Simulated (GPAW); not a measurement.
# Y(0001): dipole along the normal against field, fitted and tested on a withheld row

System: Y(0001), 7 Y in the cell. Cell as run: a = 3.650, b = 3.650, c = 35.202 Å, angles 90.0, 90.0, 60.0°, 7 atoms. From the study “Screening of a field by a 7-layer slab of Y(0001)”.

Method: GPAW, PAW setups; slab in vacuum, relaxation; induced dipole against applied field (GPAW 26.7.0). Settings shared by all rows: cutoff 400 eV. The in-plane lattice was kept as typed, which isn't the functional's own and leaves some strain; spin-orbit coupling and temperature are left out.

The table, with one value held back:

| field (V/Å) | dipole along the normal (e·Å) |
| --- | --- |
| -0.2 | -0.2877 |
| -0.1 | -0.1432 |
| -0.05 | -0.0711 |
| 0 | 0.0011 |
| 0.05 | 0.0733 |
| 0.1 | 0.1453 |
| 0.2 | 0.2897 |
| 0.3 | ? |

What dipole along the normal should the row at field = 0.3 V/Å hold? Fit a suitable law to the other rows.

**Law.** In a weak field the induced dipole is proportional to the field, so the points should lie on a straight line whose intercept is the permanent dipole. In symbols, p = c0 + c1 F, with dipole along the normal in e·Å.

**Fit.** Least squares on 7 rows: the means are -3.9651e-18 for F and 0.00105714 for the value; the sums about the means are Sxx = 0.105 and Sxy = 0.15155. So c1 = Sxy/Sxx = 1.44333 and c0 = 0.00105714 − c1 × (-3.9651e-18) = 0.0010571.

| field (V/Å) | computed | fit | computed − fit |
| --- | --- | --- | --- |
| -0.2 | -0.2877 | -0.28761 | -0.00009 |
| -0.1 | -0.1432 | -0.14328 | 0.00008 |
| -0.05 | -0.0711 | -0.07111 | 0.00001 |
| 0 | 0.0011 | 0.00106 | 0.00004 |
| 0.05 | 0.0733 | 0.07322 | 0.00008 |
| 0.1 | 0.1453 | 0.14539 | -0.00009 |
| 0.2 | 0.2897 | 0.28972 | -0.00002 |

The slope, 1.44 e Å²/V, is the response of the cell; times 14.40 eV Å it is a polarisability volume α of 20.8 Å³. Over the cell's area of 11.54 Å², 4πα/A = 22.6 Å, which in a slab model is d (1 − 1/ε).

**Prediction.** At field = 0.3 V/Å the law predicts 0.43406 e·Å. The computed value is 0.4344 e·Å, 0.00034 above the prediction (0.1 % of it). The row lies beyond the fitted rows, so this is an extrapolation. The miss is 5.2 times the rms residual of the fit, 0.00007.

Measured cost of this study's runs, whether or not they are used above (GPAW, whole script, PBE, Y, 7 atoms, k-mesh 10×10, cutoff 400 eV): 8 runs, 3.7 to 15 min each, on 1 thread of Intel Xeon 6975P-C (Granite Rapids), shared host.

[Hosts, paths, dates, database ids (printed as entryN), source tags and the programs' standing remarks are cut or masked in the printed files.]
